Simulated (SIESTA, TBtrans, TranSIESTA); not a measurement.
# Transport through Cu(111) with the stacking steps - + - + -, part 3 of 4

Which level of theory is enough for the transmission of Cu(111) with the stacking steps - + - + -? The current runs along the third cell vector; the first and last atoms are layers of the leads.

SIESTA 5.4.2, TranSIESTA 5.4.2 and TBtrans 5.4.2; PBE, numerical atomic orbitals (DZP), PseudoDojo norm-conserving files converted to PSML; other levels are named step by step (the session's first sound run).

So far, transmission at the Fermi level: step 4 (transmission at zero bias, case PBE, DZP) 0.773; step 6 (case basis DZ) 0.782. Also open channels of the lead: step 4 0.802; step 6 0.782.

In doubt: a PseudoDojo file used here is known to give poor structures and forces (steps 8, 9, 10, 11, 12), which bears on pressures, cells, forces and phonons.

### Step 8. Transmission at zero bias, case basis TZP, energy shift 0.002 Ry

This step: PBE, numerical atomic orbitals (TZP), PseudoDojo norm-conserving files converted to PSML; open system by non-equilibrium Green functions (TBtrans 5.4.2).

TBT.fdf

```
TS.Voltage 0 eV
%block TBT.k
  20 0 0 0.0
  0 20 0 0.0
  0 0 1 0.0
%endblock TBT.k
%block TBT.Contour.line
  from -1.02 eV to 1.02 eV
  delta 0.04 eV
  method mid-rule
%endblock TBT.Contour.line
TBT.T.Bulk true
TBT.DOS.Gf true
TBT.T.Eig 0
TBT.Elecs.Eta 0.0001 eV
%include DEV.fdf
```

Command:

```console
> OMP_NUM_THREADS=1 mpirun -n 8 tbtrans TBT.fdf > long.tbt0.out
```

Log:

```text
[set-up: chosen lines alone; mixer, timer, moment and ruler lines and repeats of a warning are left out throughout]
                           *  WELCOME TO TBtrans  *
reinit: Reading from file TBT.fdf
reinit: System Label: DEV
tbt: Number of transport k-points = 202
tbt: Electronic temperature (reference)             =  300.0000 K
tbt: No applied bias
tbt:           >> Electrodes <<
tbt: >> Left
tbt:   Chemical shift                               =    0.000000 eV
tbt:   Electronic temperature                       =  300.000000 K
[...]
Overlap          :  S(59,12834)|@R=2 =   0.00
 Right principal cell is extending out with 96 elements:
    Atom 1 connects with atom 3
    Orbital 9 connects with orbital 59
    Hamiltonian value: |H(9,23684)|@R=-2 =  0.411E-05 eV
    Overlap          :  S(9,23684)|@R=-2 =   0.00
Region (12): [A]-device
  [ 4 -- 15 ]
  [ 1 -- 3 ]
  [ 4 -- 7 ]
  [ 16 -- 18 ]
  [ 12 -- 15 ]
Region (4): [TRI] device region
tbt: [memory] sum of electrode and sparse: 16.947 MB
tbt: Estimated file size of DEV.TBT.nc: 17.816 MB
[...]
Currents (ensure entire Fermi function window):
Left -> Right, V [V] / I [A]:  0.00000     V /  0.00000     A
Left -> Right, V [V] / P [W]:  0.00000     V /  0.00000     W
```

Wall time 61 s (8 MPI ranks of INTEL XEON PLATINUM 8581C at 2.30GHz (Emerald Rapids), shared host); peak memory 0.48 GiB.

One spin. Transmission against energy, zero at the Fermi level:

```tsv
energy (eV)	transmission
-1.000	0.542
-0.920	0.550
-0.880	0.623
-0.800	0.646
-0.720	0.659
-0.640	0.658
-0.600	0.659
-0.520	0.667
-0.440	0.659
-0.360	0.658
-0.320	0.658
-0.240	0.730
-0.160	0.762
-0.120	0.757
-0.040	0.773
0.000	0.776
0.040	0.774
0.120	0.786
0.160	0.785
0.240	0.767
0.320	0.766
0.360	0.766
0.440	0.776
0.520	0.782
0.600	0.867
0.640	0.875
0.720	0.847
0.800	0.846
0.880	0.845
0.920	0.845
1.000	0.830
```

The conductance is 0.774 G0, within 0.5 % of that of the case PBE, DZP. Per area that is a resistance of 9.6e-4 Ω µm², or 0.0339 fΩ m² once the contact resistance of the lead's 0.8022 channels (thermal mean) is taken off.

### Step 9. Self-consistent junction, 0 V, case basis TZP

This step: PBE, numerical atomic orbitals (TZP), PseudoDojo norm-conserving files converted to PSML; open system by non-equilibrium Green functions (TranSIESTA 5.4.2).

Changed here: basis TZP. A smaller basis is cheaper as a rule and a larger one more complete; the conductance shows what that is worth. The electrode was run again at this level first.

DEV.fdf

```
SystemLabel DEV
NumberOfAtoms 18
NumberOfSpecies 1
%block ChemicalSpeciesLabel
  1 29 Cu
%endblock ChemicalSpeciesLabel
LatticeConstant 1.0 Ang
%block LatticeVectors
  2.573869 0.000000 0.000000
  1.286934 2.229036 0.000000
  0.000000 0.000000 37.827990
%endblock LatticeVectors
AtomicCoordinatesFormat Ang
%block AtomicCoordinatesAndAtomicSpecies
  0.000000 0.000000 1.050777 1
  1.286934 0.743012 3.152332 1
  2.573869 1.486024 5.253887 1
  0.000000 0.000000 7.355442 1
  1.286934 0.743012 9.456997 1
  2.573869 1.486024 11.558552 1
  1.286934 0.743012 13.660107 1
  2.573869 1.486024 15.761662 1
  1.286934 0.743012 17.863217 1
  2.573869 1.486024 19.964772 1
  1.286934 0.743012 22.066327 1
  2.573869 1.486024 24.167882 1
  0.000000 0.000000 26.269437 1
  1.286934 0.743012 28.370992 1
  2.573869 1.486024 30.472547 1
  0.000000 0.000000 32.574102 1
  1.286934 0.743012 34.675657 1
  2.573869 1.486024 36.777212 1
%endblock AtomicCoordinatesAndAtomicSpecies
XC.Functional GGA
XC.Authors PBE
PAO.BasisSize TZP
PAO.EnergyShift 0.01 Ry
PAO.SplitNorm 0.15
Mesh.Cutoff 300 Ry
ElectronicTemperature 300 K
Spin non-polarized
MaxSCFIterations 200
SCF.MustConverge true
SCF.DM.Tolerance 0.002
SCF.H.Tolerance 0.03 eV
TS.SCF.DM.Tolerance 0.0001
TS.SCF.H.Tolerance 2.205e-04 Ry
SCF.Mixer.Method Pulay
SCF.Mixer.Weight 0.05
SCF.Mixer.History 10
WriteMullikenPop 1
%block kgrid.MonkhorstPack
  10 0 0 0.0
  0 10 0 0.0
  0 0 2 0.0
%endblock kgrid.MonkhorstPack
%block TS.Elecs
  Left
  Right
%endblock TS.Elecs
%block TS.Elec.Left
  HS ELEC.TSHS
  DM-init bulk
  chemical-potential Left
  semi-inf-direction -A3
  electrode-position 1
  bulk true
  Eta 0.0001 eV
  Out-of-core true
  tbt.Out-of-core false
%endblock TS.Elec.Left
%block TS.Elec.Right
  HS ELEC.TSHS
  DM-init bulk
  chemical-potential Right
  semi-inf-direction +A3
  electrode-position end -1
  bulk true
  Eta 0.0001 eV
  Out-of-core true
  tbt.Out-of-core false
%endblock TS.Elec.Right
%block TS.ChemPots
  Left
  Right
%endblock TS.ChemPots
%block TS.ChemPot.Left
  mu V/2
  contour.eq
    begin
      C-Left
      T-Left
    end
%endblock TS.ChemPot.Left
%block TS.Contour.C-Left
  part circle
  from -130.0 eV + V/2 to -10 kT + V/2
  points 40
  method g-legendre
%endblock TS.Contour.C-Left
%block TS.Contour.T-Left
  part tail
  from prev to inf
  points 10
  method g-fermi
%endblock TS.Contour.T-Left
%block TS.ChemPot.Right
  mu -V/2
  contour.eq
    begin
      C-Right
      T-Right
    end
%endblock TS.ChemPot.Right
%block TS.Contour.C-Right
  part circle
  from -130.0 eV - V/2 to -10 kT - V/2
  points 40
  method g-legendre
%endblock TS.Contour.C-Right
%block TS.Contour.T-Right
  part tail
  from prev to inf
  points 10
  method g-fermi
%endblock TS.Contour.T-Right
TS.Elecs.Neglect.Principal true
TS.Contours.Eq.Pole 2.5 eV
%block TS.Contours.nEq
  neq
%endblock TS.Contours.nEq
%block TS.Contour.nEq.neq
  part line
  from -|V|/2 - 5 kT to |V|/2 + 5 kT
  delta 0.02 eV
  method mid-rule
%endblock TS.Contour.nEq.neq
Diag.ParallelOverK true
SaveElectrostaticPotential true
DM.UseSaveDM true
SolutionMethod transiesta
TS.Voltage 0 eV
TS.SCF.dQ.Converge false
TS.Contours.nEq.Eta 0.005 eV
```

Command:

```console
> OMP_NUM_THREADS=1 mpirun -n 8 siesta DEV.fdf > tzp.scf0.out
```

Log:

```text
[...]
initatomlists: Number of atoms, orbitals, and projectors:     18   450   324
siesta: k-grid: Number of k-points = 116
ts: Voltage                                         =    0.0000 Volts
Attempting to read DM, EDM from TSDE file... Failed...
Attempting to read DM from file... Failed...
InitMesh: MESH = 24 x 24 x 400 = 230400
[...]
iscf     Eharris(eV)        E_KS(eV)     FreeEng(eV)     dDmax    Ef(eV) dHmax(eV)
[...]
ts-scf:   37  -101590.886412  -101590.891924  -101590.891924  0.000476 -2.595347  0.005285
[...]
ts-scf:   39  -101590.892218  -101590.892672  -101590.892672  0.000148 -2.595347  0.001051
ts-q:   227.785    56.785     0.216    56.785     0.216  0.103E-02
ts-scf:   40  -101590.892806  -101590.892751  -101590.892751  0.000041 -2.595347  0.001041
[...]
SCF Convergence by DM+H criterion
max |DM_out - DM_in|         :     0.0000410734
max |H_out - H_in|      (eV) :     0.0010405968
     Q(TS) - Q(dev)          :     0.0010342125
SCF cycle converged after 40 iterations
Total charge                  [Q]  :    342.00103
Excess charge                [dQ]  :  1.03421E-03
siesta:         Total =  -92852.066828
siesta:         Fermi =      -2.595347
Job completed
```

Run time: 5.1 min. Hardware: 8 MPI ranks; peak memory 1.8 GiB.

The open region is not held to a fixed charge; it ends 0.0010 electron over neutrality, which is small.

### Step 10. Transmission at zero bias, case basis TZP

This step: PBE, numerical atomic orbitals (TZP), PseudoDojo norm-conserving files converted to PSML; open system by non-equilibrium Green functions (TBtrans 5.4.2).

TBT.fdf is that of step 8.

Command:

```console
> OMP_NUM_THREADS=1 mpirun -n 8 tbtrans TBT.fdf > tzp.tbt0.out
```

Log:

```text
[set-up: chosen lines alone; mixer, timer, moment and ruler lines and repeats of a warning are left out throughout]
                           *  WELCOME TO TBtrans  *
reinit: Reading from file TBT.fdf
reinit: System Label: DEV
tbt: Number of transport k-points = 202
tbt: Electronic temperature (reference)             =  300.0000 K
tbt: No applied bias
tbt:           >> Electrodes <<
tbt: >> Left
tbt:   Chemical shift                               =    0.000000 eV
tbt:   Electronic temperature                       =  300.000000 K
[...]
tbt:   Electronic temperature                       =  300.000000 K
tbt:   Electrode self-energy imaginary Eta          =  0.1000E-03 eV
ts:              >> TBtrans contour <<
 Left principal cell is perfect!
 Right principal cell is perfect!
Region (12): [A]-device
  [ 4 -- 15 ]
  [ 1 -- 3 ]
  [ 4 -- 6 ]
  [ 16 -- 18 ]
  [ 13 -- 15 ]
Region (5): [TRI] device region
tbt: [memory] sum of electrode and sparse: 8.782 MB
tbt: Estimated file size of DEV.TBT.nc: 17.814 MB
[...]
Currents (ensure entire Fermi function window):
Left -> Right, V [V] / I [A]:  0.00000     V /  0.00000     A
Left -> Right, V [V] / P [W]:  0.00000     V /  0.00000     W
```

Run time: 56 s. Hardware: 8 MPI ranks; peak memory 0.41 GiB.

One spin. Transmission against energy, zero at the Fermi level:

```tsv
energy (eV)	transmission
-1.000	0.542
-0.920	0.542
-0.880	0.579
-0.800	0.643
-0.720	0.659
-0.640	0.657
-0.600	0.658
-0.520	0.655
-0.440	0.658
-0.360	0.657
-0.320	0.657
-0.240	0.711
-0.160	0.757
-0.120	0.755
-0.040	0.756
0.000	0.771
0.040	0.785
0.120	0.782
0.160	0.765
0.240	0.763
0.320	0.763
0.360	0.765
0.440	0.770
0.520	0.779
0.600	0.841
0.640	0.863
0.720	0.845
0.800	0.843
0.880	0.842
0.920	0.841
1.000	0.829
```

The conductance is 0.771 G0, within 0.5 % of that of the case PBE, DZP. Per area that is a resistance of 9.6e-4 Ω µm², or 0.0377 fΩ m² once the contact resistance of the lead's 0.8021 channels (thermal mean) is taken off.

### Step 11. The junction at zero bias, case periodic cell

This step: PBE, numerical atomic orbitals (DZP), PseudoDojo norm-conserving files converted to PSML; periodic run of the junction (SIESTA 5.4.2).

Changed here: periodic cell. A periodic run needs no contour and no self-energies in its cycle; at zero bias it agrees with the open one where the leads screen well.

DEV.fdf, as its differences from that of step 9:

```diff
@@ -35,3 +35,3 @@
 XC.Authors PBE
-PAO.BasisSize TZP
+PAO.BasisSize DZP
 PAO.EnergyShift 0.01 Ry
@@ -43,6 +43,4 @@
 SCF.MustConverge true
-SCF.DM.Tolerance 0.002
-SCF.H.Tolerance 0.03 eV
-TS.SCF.DM.Tolerance 0.0001
-TS.SCF.H.Tolerance 2.205e-04 Ry
+SCF.DM.Tolerance 0.0001
+SCF.H.Tolerance 0.001 eV
 SCF.Mixer.Method Pulay
@@ -140,5 +138,3 @@
 DM.UseSaveDM true
-SolutionMethod transiesta
-TS.Voltage 0 eV
-TS.SCF.dQ.Converge false
-TS.Contours.nEq.Eta 0.005 eV
+SolutionMethod diagon
+TS.HS.Save true
```

Command:

```console
> OMP_NUM_THREADS=1 mpirun -n 8 siesta DEV.fdf > periodic.scf0.out
```

Log:

```text
[...]
initatomlists: Number of atoms, orbitals, and projectors:     18   342   324
siesta: k-grid: Number of k-points = 116
Attempting to read DM from file... Failed...
InitMesh: MESH = 24 x 24 x 400 = 230400
[...]
iscf     Eharris(eV)        E_KS(eV)     FreeEng(eV)     dDmax    Ef(eV) dHmax(eV)
[...]
scf:   24   -92849.941739   -92849.941737   -92849.958162  0.000033 -1.013086  0.001689
   scf:   25   -92849.941738   -92849.941738   -92849.958162  0.000043 -1.013012  0.001911
   scf:   26   -92849.941739   -92849.941738   -92849.958162  0.000100 -1.012772  0.001075
   scf:   27   -92849.941739   -92849.941738   -92849.958162  0.000051 -1.012649  0.000745
[...]
SCF Convergence by DM+H criterion
max |DM_out - DM_in|         :     0.0000506595
max |H_out - H_in|      (eV) :     0.0007446260
SCF cycle converged after 27 iterations
siesta:         Total =  -92849.941738
siesta:         Fermi =      -1.012649
Job completed
```

Elapsed: 50 s, on 8 MPI ranks; peak memory 1.6 GiB.

Counted from each run's Fermi level, the end layer's on-site energies lie 0.013 eV from those of the bulk electrode, a small step on average.

### Step 12. Transmission at zero bias, case periodic cell

This step: PBE, numerical atomic orbitals (DZP), PseudoDojo norm-conserving files converted to PSML; Hamiltonian of the periodic cell between leads' self-energies (TBtrans 5.4.2).

TBT.fdf, as its differences from that of step 10:

```diff
@@ -1,2 +1,3 @@
 TS.Voltage 0 eV
+TBT.HS DEV.TSHS
 %block TBT.k
```

Command:

```console
> OMP_NUM_THREADS=1 mpirun -n 8 tbtrans TBT.fdf > periodic.tbt0.out
```

Log:

```text
[set-up: chosen lines alone; mixer, timer, moment and ruler lines and repeats of a warning are left out throughout]
                           *  WELCOME TO TBtrans  *
reinit: Reading from file TBT.fdf
reinit: System Label: DEV
tbt: Number of transport k-points = 202
tbt: Electronic temperature (reference)             =  300.0000 K
tbt: No applied bias
tbt:           >> Electrodes <<
tbt: >> Left
tbt:   Chemical shift                               =    0.000000 eV
tbt:   Electronic temperature                       =  300.000000 K
[...]
tbt:   Electronic temperature                       =  300.000000 K
tbt:   Electrode self-energy imaginary Eta          =  0.1000E-03 eV
ts:              >> TBtrans contour <<
 Left principal cell is perfect!
 Right principal cell is perfect!
Region (12): [A]-device
  [ 4 -- 15 ]
  [ 1 -- 3 ]
  [ 4 -- 6 ]
  [ 16 -- 18 ]
  [ 13 -- 15 ]
Region (5): [TRI] device region
tbt: [memory] sum of electrode and sparse: 5.655 MB
tbt: Estimated file size of DEV.TBT.nc: 13.569 MB
[...]
Currents (ensure entire Fermi function window):
Left -> Right, V [V] / I [A]:  0.00000     V /  0.00000     A
Left -> Right, V [V] / P [W]:  0.00000     V /  0.00000     W
```

The job ended after 29 s (8 MPI ranks; peak memory 0.38 GiB).

One spin. Transmission against energy, zero at the Fermi level:

```tsv
energy (eV)	transmission
-1.000	0.543
-0.920	0.543
-0.880	0.629
-0.800	0.649
-0.720	0.659
-0.640	0.658
-0.600	0.660
-0.520	0.657
-0.440	0.657
-0.360	0.657
-0.320	0.657
-0.240	0.715
-0.160	0.762
-0.120	0.756
-0.040	0.762
0.000	0.781
0.040	0.787
0.120	0.781
0.160	0.764
0.240	0.762
0.320	0.764
0.360	0.765
0.440	0.780
0.520	0.780
0.600	0.847
0.640	0.842
0.720	0.844
0.800	0.842
0.880	0.842
0.920	0.841
1.000	0.829
```

The conductance is 0.776 G0, 0.56 % over that of the case PBE, DZP. Per area that is a resistance of 9.5e-4 Ω µm², or 0.0307 fΩ m² once the contact resistance of the lead's 0.8022 channels (thermal mean) is taken off.

### Step 13. The ladder of levels

This step: transmission of one junction over levels of basis, functional and code, with cost (SIESTA post-processed).

The levels are set side by side. They share one geometry, unless a row names other leads, so they differ by the settings that each row names.

Times from shared hosts. Ladder, by row:

```tsv
level	program	T at E_F, sum over listed spins	conductance (G0)	r.m.s. of T(E) from the first row	core-minutes, all zero-bias steps
PBE, DZP	TBtrans	0.7726	0.772	0	19.88
basis DZ	TBtrans	0.7819	0.7819	0.05704	9.42
basis TZP, energy shift 0.002 Ry	TBtrans	0.7755	0.7738	0.0161	71.82
basis TZP	TBtrans	0.7707	0.7707	0.003782	48.83
periodic cell	TBtrans	0.7811	0.7763	0.007844	11.51
```

1e-10 stands for smaller values and for energies where a level's lead has no channel. Transmission against energy, zero at the Fermi level:

```tsv
energy (eV)	PBE, DZP	basis DZ	basis TZP, energy shift 0.002 Ry	basis TZP	periodic cell
-1.000	0.542	0.637	0.542	0.542	0.543
-0.920	0.542	0.656	0.550	0.542	0.543
-0.800	0.644	0.662	0.646	0.643	0.649
-0.680	0.658	0.662	0.659	0.658	0.658
-0.600	0.659	0.672	0.659	0.658	0.660
-0.520	0.656	0.678	0.667	0.655	0.657
-0.400	0.657	0.750	0.659	0.657	0.657
-0.280	0.659	0.756	0.706	0.662	0.675
-0.200	0.731	0.777	0.736	0.732	0.733
-0.120	0.755	0.781	0.757	0.755	0.756
0.000	0.773	0.782	0.776	0.771	0.781
0.120	0.780	0.782	0.786	0.782	0.781
0.200	0.763	0.782	0.769	0.763	0.763
0.280	0.763	0.808	0.766	0.763	0.763
0.400	0.766	0.820	0.767	0.766	0.767
0.520	0.779	0.871	0.782	0.779	0.780
0.600	0.838	0.866	0.867	0.841	0.847
0.680	0.846	0.878	0.873	0.847	0.846
0.800	0.842	0.894	0.846	0.843	0.842
0.920	0.839	0.899	0.845	0.841	0.841
1.000	0.829	0.900	0.830	0.829	0.829
```

(Part 3 of 4 ends here.)

[Logs are printed without paths, hosts, clocks, repeated set-up lines and the standing remarks that a program may print on its own settings, such as how far it seeks lower states.]

[Hosts, paths, dates, database ids (printed as entryN), source tags and the programs' standing remarks are cut or masked in the printed files.]

[The hand estimate by Mott's formula is printed only where it lies within 25 % of the full integral.]
